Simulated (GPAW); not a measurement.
Entries from a set of simulations; values are calculated unless marked as measured.

## Cr2NOS MXene monolayer: simulated STM images

The cell holds 5 atoms: 1 S, 2 Cr, 1 N and 1 O. Its edges and angles: a = 2.915 Å, b = 2.915 Å, c = 20.928 Å, α = 90.0°, β = 90.0°, γ = 120.0°. Vacuum lies along c.

```xyz
5
Lattice="2.9150 0.0000 0.0000 -1.4575 2.5245 0.0000 0.0000 0.0000 20.9282" Properties=species:S:1:pos:R:3
S     0.0000    1.6830    8.0000
Cr    1.4575    0.8415    9.5637
N     0.0000    0.0000   10.7067
Cr    0.0000    1.6830   12.0097
O     1.4575    0.8415   12.9282
```

```yaml
method: GPAW, PAW setups; slab in vacuum (and 1 further level or step)
program: GPAW 26.7.0
settings_of_one_run: mode pw, cutoff 500 eV, PBE, k mesh (12, 12), fermi-dirac smearing, smearing width 0.05 eV, nbands 160, dipole on, probe 5.8 Å, height 4 Å, vac 8 Å, STM (-2, -1, 1.5) V, collinear spin, starting moments 0 2 0 2 0 μB
cost: 3 runs, 75 min in all on 1 thread of Arm Neoverse V1, shared host (the runs of this entry)
notes: The images are of Tersoff-Hamann type: an s-wave tip, no tip-sample forces, heights closer than in a microscope. The relaxation of atoms and cell ran in a fully periodic cell without the dipole layer, so the atoms of this polar layer felt a small spurious field. One magnetic start was tried; another order may lie lower. The layer’s cell and atoms come from the relaxation; spin-orbit coupling and temperature are left out.
work_function_upper_and_lower_face: 6.568 and 4.936 eV
dipole_along_the_normal: -0.0665 e Å
corrugation_at_minus_2_v: 0.309 Å as printed, 0.095 Å or less without short-wave noise
corrugation_at_minus_1_v: 0.284 Å as printed, 0.089 Å or less without short-wave noise
corrugation_at_1p5_v: 0.240 Å as printed, 0.053 Å or less without short-wave noise
```

At -2 V, -1 V and 1.5 V GPAW's map carries short-wave noise, which can't be real at this height: without waves under 1.5 Å it spans 0.095 Å against 0.31 Å printed, 0.089 Å against 0.28 Å printed and 0.053 Å against 0.24 Å printed. The reading below uses the filtered value, which may still be too high. The corrugation at constant current is largest at -2 V, where the tip height varies by 0.095 Å over the cell. Negative sample bias images filled states, positive bias empty ones.

[Logs are printed without paths, hosts, clocks, repeated set-up lines and the standing remarks that a program may print on its own settings, such as how far it seeks lower states.]

[Hosts, paths, dates, database ids (printed as entryN), source tags and the programs' standing remarks are cut or masked in the printed files.]
